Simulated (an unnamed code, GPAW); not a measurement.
# RbZnCl3 (model structure): optical spectrum from first principles

Aim: the dielectric function of RbZnCl3 (model structure), and the optical constants that follow from it. The structure is a model built here, which may or may not match a known phase. It was built so: All F replaced by Cl and K replaced by Rb in the Pm-3m structure of KZnF3. The cell is first relaxed with the unnamed code.

Program: GPAW 26.7.0. Level of theory: DFT, PBE, plane-wave PAW (GPAW data sets), scalar-relativistic, RPA, optical limit. Results are calculated unless marked as measured.

**1. The structure**

It takes space group Pm-3m (No. 221, cubic). The conventional cell has a = 5.167 Å, b = 5.167 Å, c = 5.167 Å, α = 90.00°, β = 90.00°, γ = 90.00°. Rb has 12 Cl at 3.65 Å nearest. Nearest to Zn lie 6 Cl at 2.58 Å. Nearest to Cl lie 2 Zn at 2.58 Å and 4 Rb at 3.65 Å. All F replaced by Cl and K replaced by Rb in the Pm-3m structure of KZnF3. Farther neighbours and most contacts between anions are not listed.

**2. Relaxation**

Spectra hang on bond lengths, so the cell is first brought to its minimum.

This step: DFT, PBE, plane-wave PAW, default files, scalar-relativistic, relaxation (unnamed code).

File input.yaml:

```yaml
crystal:
  lattice:
    - [5.16701613, 0.0, 0.0]
    - [0.0, 5.16701613, 0.0]
    - [0.0, 0.0, 5.16701613]
  atoms:
    - { symbol: Rb, position: [0.0, 0.0, 0.0] }
    - { symbol: Zn, position: [0.5, 0.5, 0.5] }
    - { symbol: Cl, position: [0.5, 0.0, 0.5] }
    - { symbol: Cl, position: [0.0, 0.5, 0.5] }
    - { symbol: Cl, position: [0.5, 0.5, 0.0] }
kpoints:
  mp_grid: { grid: [5, 5, 5] }
scf:
  occupations: { method: fermi_dirac, width: 0.05 }
hamiltonian:
  xc: pbe
output:
  forces: true
  stress: true
  write_density: true
  write_potential: true
  elf: true
  volumetric_format: npy
relax:
  f_tol: 0.02
  max_steps: 50
  cell: {}
```

Run with:

```
$ dft run input.yaml --threads 1 --pin off --max-ram 4096MiB --backend cpu --events-out ev --progress --plain --runs-dir out
```

Numbers of over 12 decimals in the logs are rounded to 6 here.

Output:

```text
Engine: dft, aarch64-unknown-linux-gnu
Pseudopotentials: kind: paw
Pseudopotential: Rb, paw, valence charge 9, recommended cutoff 420 eV (normal), Rb.paw
Pseudopotential: Zn, paw, valence charge 12, recommended cutoff 420 eV (normal), Zn.paw
Pseudopotential: Cl, paw, valence charge 7, recommended cutoff 420 eV (normal), Cl.paw
Functional definition: PBE
  parameter kappa = 0.804
  parameter beta = 0.066725
  exchange = pbe_x(kappa = kappa, mu = beta*pi^2/3)
  correlation = pbe_c(beta = beta)
Crystal: 5 atoms, lattice volume = 137.949 Å³
Basis set: ecut = 420 eV, 2721 PW (Γ), exchange–correlation on 72×72×72 points (8 copies of the dense FFT grid, shifted against one another)
Bands: 26, of which v1, the nominal top of the filled ones, is band 21 counted from 1 (20 counted from 0)
Symmetry: 48 space group operations
Space group: Pm-3m (ITA 221), of the structure as read, at distance tolerance 5.2e-5 Å
k-points: 10 of 125
Non-local potential: Rb, projectors of the file, l = 0: 3, l = 1: 2, l = 2: 2
Non-local potential: Zn, projectors of the file, l = 0: 2, l = 1: 2, l = 2: 3, l = 3: 1
Non-local potential: Cl, projectors of the file, l = 0: 2, l = 1: 2, l = 2: 2
PAW form: soft (Blöchl's): semilocal exchange-correlation on the pseudo side does not see the compensation charge
PAW one-centre angular grid: Rb, 110 points (default); XC on 64 Gauss nodes
PAW one-centre angular grid: Zn, 590 points (default); XC on 64 Gauss nodes
PAW one-centre angular grid: Cl, 110 points (default); XC on 64 Gauss nodes
Initial density: superposition of atomic densities (neutral atoms: chi_scale 0, normalization atom), corrected by the library's trained network
Initial wavefunctions: pseudopotential atomic-orbital guess
Functional: x = pbe(κ = 0.804, μ = 0.219515), c = pbe(β = 0.066725)
SCF iter   1: F=—  HF=-9831.881412 eV  |F-HF|=—  |Δ(HF+E_count)|=         —  Δρ=5.96e-4  dr2=2.25e-4  ethr=1.77e-3  ⟨swp⟩=9.1  Hψ=1396  notcnv=0
preconditioner: auto → Resta (q_TF=auto, 2.238 Å⁻¹)  ε∞=3.8  [insulator: Δε(μ)=1.138 eV  Ē_g=12.050 eV  σ=0.050 eV  W_gap=1.00  n_scr=26 (ndim 8)  ℏωp=20.0 eV  f_vac=0.045  D(μ)=0.00/eV (n_scr^D=0)  ε∞_Penn≈3.8]
SCF iter   2: F=—  HF=-9831.881565 eV  |F-HF|=—  |Δ(HF+E_count)|=   1.53e-4  Δρ=1.75e-4  dr2=1.88e-5  ethr=5.36e-7  ⟨swp⟩=3.1  Hψ=632  notcnv=0
SCF iter   3: F=—  HF=-9831.881575 eV  |F-HF|=—  |Δ(HF+E_count)|=   1.06e-5  Δρ=1.15e-4  dr2=9.00e-6  ethr=4.46e-8  ⟨swp⟩=2.0  Hψ=428  notcnv=0
SCF iter   4: F=—  HF=-9831.881583 eV  |F-HF|=—  |Δ(HF+E_count)|=   7.66e-6  Δρ=2.60e-5  dr2=7.64e-7  ethr=2.14e-8  ⟨swp⟩=2.2  Hψ=403  notcnv=0
SCF iter   5: F=—  HF=-9831.881585 eV  |F-HF|=—  |Δ(HF+E_count)|=   2.17e-6  Δρ=8.86e-6  dr2=1.56e-7  ethr=1.82e-9  ⟨swp⟩=2.0  Hψ=443  notcnv=0
SCF iter   6: F=-9831.881586 eV  HF=-9831.881586 eV  |F-HF|=8.91e-11  |Δ(HF+E_count)|=   3.38e-7  Δρ=2.84e-6  dr2=1.16e-8  ethr=2.38e-10  ⟨swp⟩=9.0  Hψ=1806  notcnv=0
SCF 1 converged in 6 iterations: F = -9831.881586 eV  dr2 = 1.16e-8
  greatest PAW one-centre occupation: 0.988 electrons in one spin orbital (limit 2), on the Zn atom at site 1 (counted from 0), in its partial waves of l = 2
relax step   1: F+E_penalty+E_count = -9831.88158563 eV  Δ(F+E_penalty+E_count) = +0.000e0 eV  max|allowed force component| = 2.622e-29 eV/Å  Δτ_max = 0.0000 Å  P = -2.629 GPa  Ω = 137.949 Å³  (6 SCF iters, dr2 threshold 1.00e-7 eV, accepted)
Crystal: 5 atoms, lattice volume = 129.978 Å³
Basis set: ecut = 420 eV, 2517 PW (Γ), exchange–correlation on 72×72×72 points (8 copies of the dense FFT grid, shifted against one another)
Initial density: handed on by an earlier stage of this run
Initial wavefunctions: those handed on with the density
iter 1 solved again at ethr=2.18e-5 eV; its pass at ethr=3.10e-3 eV (dr2=9.14e-3 eV) is discarded
SCF iter   1: F=—  HF=-9831.981983 eV  |F-HF|=—  |Δ(HF+E_count)|=         —  Δρ=2.17e-3  dr2=9.16e-3  ethr=2.18e-5  ⟨swp⟩=1.1  Hψ=1424  notcnv=0
preconditioner: auto → Resta (q_TF=auto, 2.260 Å⁻¹)  ε∞=3.8  [insulator: Δε(μ)=1.307 eV  Ē_g=12.284 eV  σ=0.050 eV  W_gap=1.00  n_scr=26 (ndim 8)  ℏωp=20.6 eV  f_vac=0.028  D(μ)=0.00/eV (n_scr^D=0)  ε∞_Penn≈3.8]
SCF iter   2: F=—  HF=-9831.978984 eV  |F-HF|=—  |Δ(HF+E_count)|=   3.00e-3  Δρ=9.50e-4  dr2=1.94e-3  ethr=2.18e-5  ⟨swp⟩=2.0  Hψ=366  notcnv=0
SCF iter   3: F=—  HF=-9831.978226 eV  |F-HF|=—  |Δ(HF+E_count)|=   7.58e-4  Δρ=5.75e-4  dr2=8.72e-4  ethr=4.62e-6  ⟨swp⟩=2.2  Hψ=345  notcnv=0
SCF iter   4: F=—  HF=-9831.977937 eV  |F-HF|=—  |Δ(HF+E_count)|=   2.89e-4  Δρ=2.61e-4  dr2=1.01e-4  ethr=2.08e-6  ⟨swp⟩=2.4  Hψ=424  notcnv=0
SCF iter   5: F=—  HF=-9831.977892 eV  |F-HF|=—  |Δ(HF+E_count)|=   4.46e-5  Δρ=4.47e-5  dr2=3.22e-6  ethr=2.40e-7  ⟨swp⟩=2.8  Hψ=523  notcnv=0
SCF iter   6: F=-9831.977894 eV  HF=-9831.977894 eV  |F-HF|=2.78e-7  |Δ(HF+E_count)|=   1.28e-6  Δρ=1.71e-5  dr2=2.09e-7  ethr=1.19e-9  ⟨swp⟩=9.9  Hψ=1981  notcnv=0
SCF 2 converged in 6 iterations: F = -9831.977894 eV  dr2 = 2.09e-7
  Residual-converged pass: ⟨swp⟩=1.0  Hψ=300  notcnv=0  max |occ|·‖R‖ = 7.0e-9 eV (tolerance 1.0e-8 eV)  dr2=2.09e-7  dr2_onsite=1.97e-7  max |Δocc| = 2.7e-23
relax step   2: F+E_penalty+E_count = -9831.97789391 eV  Δ(F+E_penalty+E_count) = -9.631e-2 eV  max|allowed force component| = 1.052e-29 eV/Å  Δτ_max = 0.0000 Å  P = -1.107 GPa  Ω = 129.978 Å³  energy of the carried Pulay correction = +1.006e-3 eV  (6 SCF iters, dr2 threshold 5.00e-7 eV, accepted)
Crystal: 5 atoms, lattice volume = 124.737 Å³
Basis set: ecut = 420 eV, 2469 PW (Γ), exchange–correlation on 72×72×72 points (8 copies of the dense FFT grid, shifted against one another)
iter 1 solved again at ethr=9.57e-6 eV; its pass at ethr=3.10e-3 eV (dr2=4.02e-3 eV) is discarded
SCF iter   1: F=—  HF=-9831.995375 eV  |F-HF|=—  |Δ(HF+E_count)|=         —  Δρ=1.48e-3  dr2=4.04e-3  ethr=9.57e-6  ⟨swp⟩=1.0  Hψ=1453  notcnv=0
preconditioner: auto → Resta (q_TF=auto, 2.276 Å⁻¹)  ε∞=3.9  [insulator: Δε(μ)=1.469 eV  Ē_g=12.426 eV  σ=0.050 eV  W_gap=1.00  n_scr=26 (ndim 8)  ℏωp=21.0 eV  f_vac=0.026  D(μ)=0.00/eV (n_scr^D=0)  ε∞_Penn≈3.9]
SCF iter   2: F=—  HF=-9831.994061 eV  |F-HF|=—  |Δ(HF+E_count)|=   1.31e-3  Δρ=6.72e-4  dr2=8.92e-4  ethr=9.57e-6  ⟨swp⟩=2.0  Hψ=342  notcnv=0
SCF iter   3: F=—  HF=-9831.993730 eV  |F-HF|=—  |Δ(HF+E_count)|=   3.31e-4  Δρ=4.01e-4  dr2=3.99e-4  ethr=2.12e-6  ⟨swp⟩=2.3  Hψ=367  notcnv=0
SCF iter   4: F=—  HF=-9831.993571 eV  |F-HF|=—  |Δ(HF+E_count)|=   1.59e-4  Δρ=1.77e-4  dr2=4.17e-5  ethr=9.49e-7  ⟨swp⟩=2.4  Hψ=437  notcnv=0
SCF iter   5: F=—  HF=-9831.993569 eV  |F-HF|=—  |Δ(HF+E_count)|=   1.94e-6  Δρ=2.77e-5  dr2=1.14e-6  ethr=9.93e-8  ⟨swp⟩=2.6  Hψ=479  notcnv=0
SCF iter   6: F=-9831.993570 eV  HF=-9831.993570 eV  |F-HF|=1.02e-7  |Δ(HF+E_count)|=   5.76e-7  Δρ=1.09e-5  dr2=7.96e-8  ethr=1.19e-9  ⟨swp⟩=9.2  Hψ=1868  notcnv=0
SCF 3 converged in 6 iterations: F = -9831.993570 eV  dr2 = 7.96e-8
relax step   3: F+E_penalty+E_count = -9831.99356962 eV  Δ(F+E_penalty+E_count) = -1.568e-2 eV  max|allowed force component| = 6.022e-30 eV/Å  Δτ_max = 0.0000 Å  P = +0.246 GPa  Ω = 124.737 Å³  energy of the carried Pulay correction = +1.701e-3 eV  (6 SCF iters, dr2 threshold 5.00e-7 eV, accepted)
[...]
relax step   4: F+E_penalty+E_count = -9831.99410082 eV  Δ(F+E_penalty+E_count) = -5.312e-4 eV  max|allowed force component| = 5.325e-30 eV/Å  Δτ_max = 0.0000 Å  P = -0.016 GPa  Ω = 125.659 Å³  energy of the carried Pulay correction = +1.577e-3 eV  (5 SCF iters, dr2 threshold 1.52e-7 eV, accepted)
Initial wavefunctions: pseudopotential atomic-orbital guess (no wavefunctions were taken with the density)
iter 1 solved again at ethr=1.84e-7 eV; its pass at ethr=3.10e-3 eV (dr2=7.74e-5 eV) is discarded
SCF iter   1: F=—  HF=-9831.992600 eV  |F-HF|=—  |Δ(HF+E_count)|=         —  Δρ=8.74e-5  dr2=2.95e-6  ethr=1.84e-7  ⟨swp⟩=4.0  Hψ=2092  notcnv=0
preconditioner: auto → Resta (q_TF=auto, 2.273 Å⁻¹)  ε∞=3.9  [insulator: Δε(μ)=1.470 eV  Ē_g=12.382 eV  σ=0.050 eV  W_gap=1.00  n_scr=26 (ndim 8)  ℏωp=21.0 eV  f_vac=0.028  D(μ)=0.00/eV (n_scr^D=0)  ε∞_Penn≈3.9]
SCF iter   2: F=—  HF=-9831.992566 eV  |F-HF|=—  |Δ(HF+E_count)|=   3.38e-5  Δρ=1.24e-4  dr2=9.41e-6  ethr=7.03e-9  ⟨swp⟩=2.0  Hψ=403  notcnv=0
SCF iter   3: F=—  HF=-9831.992566 eV  |F-HF|=—  |Δ(HF+E_count)|=   7.99e-8  Δρ=2.27e-5  dr2=2.68e-7  ethr=7.03e-9  ⟨swp⟩=2.0  Hψ=357  notcnv=0
SCF iter   4: F=—  HF=-9831.992565 eV  |F-HF|=—  |Δ(HF+E_count)|=   5.17e-7  Δρ=3.10e-6  dr2=3.21e-9  ethr=6.37e-10  ⟨swp⟩=2.0  Hψ=364  notcnv=0
SCF iter   5: F=—  HF=-9831.992565 eV  |F-HF|=—  |Δ(HF+E_count)|=   3.24e-8  Δρ=5.26e-7  dr2=1.42e-10  ethr=7.64e-12  ⟨swp⟩=2.2  Hψ=469  notcnv=0
SCF iter   6: F=-9831.992565 eV  HF=-9831.992565 eV  |F-HF|=1.82e-11  |Δ(HF+E_count)|=  4.02e-10  Δρ=1.02e-7  dr2=1.06e-11  ethr=1.00e-12  ⟨swp⟩=6.2  Hψ=1286  notcnv=0
SCF 5 converged in 6 iterations: F = -9831.992565 eV  dr2 = 1.06e-11
relax step   5: F+E_penalty+E_count = -9831.99256549 eV  Δ(F+E_penalty+E_count) = +1.535e-3 eV  max|allowed force component| = 3.024e-30 eV/Å  Δτ_max = 0.0000 Å  P = -0.018 GPa  Ω = 125.659 Å³  stress off target by 1.80e-2 GPa  SCF on the basis re-selected at this cell (its energy is not comparable with the rows above)  (6 SCF iters)
basis re-selected at this cell: Δ(F+E_penalty+E_count) = +1.535e-3 eV, ΔP = -0.002 GPa vs the last step (what re-selecting the basis moved, of the pressure what is left beyond the Pulay correction that the steps carried, after the strain that the cell walked since its last selection, with what the two solves' SCF thresholds leave and, on support functions, any second-order correction that the steps lacked; it is no m [...]
SCF converged after 6 iterations
Free energy (F): -9831.992565 eV
Harris-Foulkes:  -9831.992565 eV  (|F-HF|=1.82e-11)
Internal energy: -9831.992565 eV  (E = F + TS)
E sigma→0 (E₀):  -9831.992565 eV
Entropy (-TS):   -0.000000 eV (-0.000 meV/atom)
Fermi energy:    3.654169 eV
--- Per-component energies (eV) ---
  E_band       = -132.990918
  E_kinetic    = 806.804380
  E_local      = -3371.950834  (includes V_loc(G=0)·N_el)
  E_nonlocal   = 878.107337
  E_hartree    = 1271.069874
  E_xc         = -588.174929
  E_vxc        = -553.784924  (∫ρ·V_xc dr)
  E_paw        = -6429.478114  (= ΣΔE_a)
  E_vpaw       = -434.306553  (= ΣTr[D̂ρ^β])
  E_aug_tail   = -0.000107  (compensation charges beyond the density's cutoff)
  E_ewald      = -2398.370172
  E_smearing   = -0.000000  (= −TS)
  E_closure    = 0.000000  (closes the sum)
  Σ components = -9831.992565   (vs F -9831.992565, Δ=0.00e0)
--- Forces (eV/Å), atoms counted from 1 ---
  atom   1  Rb    -0.00000000    -0.00000000    -0.00000000
  atom   2  Zn     0.00000000     0.00000000     0.00000000
  atom   3  Cl     0.00000000     0.00000000     0.00000000
  atom   4  Cl     0.00000000     0.00000000     0.00000000
  atom   5  Cl     0.00000000    -0.00000000     0.00000000
  max |Σ_I F_I| component: 9.86e-30 eV/Å
--- Stress (GPa, compression-positive) ---
       -0.017957      -0.000000       0.000000
       -0.000000      -0.017957       0.000000
        0.000000       0.000000      -0.017957
  P = ⅓ Tr σ = -0.0180 GPa (-0.180 kbar)
--- Band table (eV; the first three rows and the last of 10) ---
  k-point 0: bands = [... 17 lower, 2.1733, 2.4845, 2.4845, 2.4845, 4.2905, 8.7323, 9.8543, 9.8543, ... 1 higher]
  k-point 1: bands = [... 17 lower, 2.1142, 2.1142, 2.4113, 2.4113, 5.1669, 9.2474, 10.1919, 10.2863, ... 1 higher]
  k-point 2: bands = [... 17 lower, 2.0098, 2.0098, 2.3003, 2.3003, 6.7266, 10.3187, 10.9178, 11.1529, ... 1 higher]
  k-point 9: bands = [... 17 lower, 2.4442, 2.8114, 2.8114, 2.8214, 8.6560, 9.6622, 9.6622, 10.3731, ... 1 higher]
--- Relaxed structure (4 steps of the walk, 4 accepted, 1 SCFs on fresh bases) ---
  F+E_penalty+E_count = -9831.99256549 eV   max|allowed force component| = 3.024e-30 eV/Å   (the final SCF, on the basis selected at the relaxed cell)
  cell:  # Å, volume = 125.6589 Å³
    - [5.008770, 0, 0]
    - [0, 5.008770, 0]
    - [0, 0, 5.008770]
  atoms:
    - { symbol: Rb, position: [0, 0, 0] }
    - { symbol: Zn, position: [0.5, 0.5, 0.5] }
    - { symbol: Cl, position: [0.5, 0, 0.5] }
    - { symbol: Cl, position: [0, 0.5, 0.5] }
    - { symbol: Cl, position: [0.5, 0.5, 0] }
```

Wall time 12 s (1 thread of Arm Neoverse V2, shared host); peak memory 0.39 GiB.

Step by step:

| step | energy less that of the first step (eV) | largest force component (eV/Å) | pressure (GPa) | volume (Å³) |
| --- | --- | --- | --- | --- |
| 1 | 0.0000 | 0.0000 | -2.63 | 137.95 |
| 2 | -0.0963 | 0.0000 | -1.11 | 129.98 |
| 3 | -0.1120 | 0.0000 | 0.25 | 124.74 |
| 4 | -0.1125 | 0.0000 | -0.02 | 125.66 |
| 5* | -0.1110 | 0.0000 | -0.02 | 125.66 |

Relaxation steps marked * repeat the geometry before them on a plane-wave basis chosen anew for their cell, so energy and pressure can jump there.

Forces are held to the 48 operations that the run works with; a distortion that breaks them can't arise in this run.

| conventional cell, symmetrised | before | after | change |
| --- | --- | --- | --- |
| a (Å) | 5.167 | 5.009 | -3.1 % |
| b (Å) | 5.167 | 5.009 | -3.1 % |
| c (Å) | 5.167 | 5.009 | -3.1 % |
| volume (Å³/atom) | 27.59 | 25.13 | -8.9 % |

Final coordinates:

```
Rb Zn Cl
1.0
     5.00877    0.00000    0.00000
     0.00000    5.00877    0.00000
     0.00000    0.00000    5.00877
Rb Zn Cl
1 1 3
Direct
  0.00000 0.00000 0.00000
  0.50000 0.50000 0.50000
  0.50000 0.00000 0.50000
  0.00000 0.50000 0.50000
  0.50000 0.50000 0.00000
```

The relaxation ends with a pressure of -0.02 GPa.

[end of part 1 of 3]

[Machine, clock and banner lines and Python warnings are left out of the logs.]

[Logs are printed without paths, hosts, clocks, repeated set-up lines and the standing remarks that a program may print on its own settings, such as how far it seeks lower states.]

[Hosts, paths, dates, database ids (printed as entryN), source tags and the programs' standing remarks are cut or masked in the printed files.]
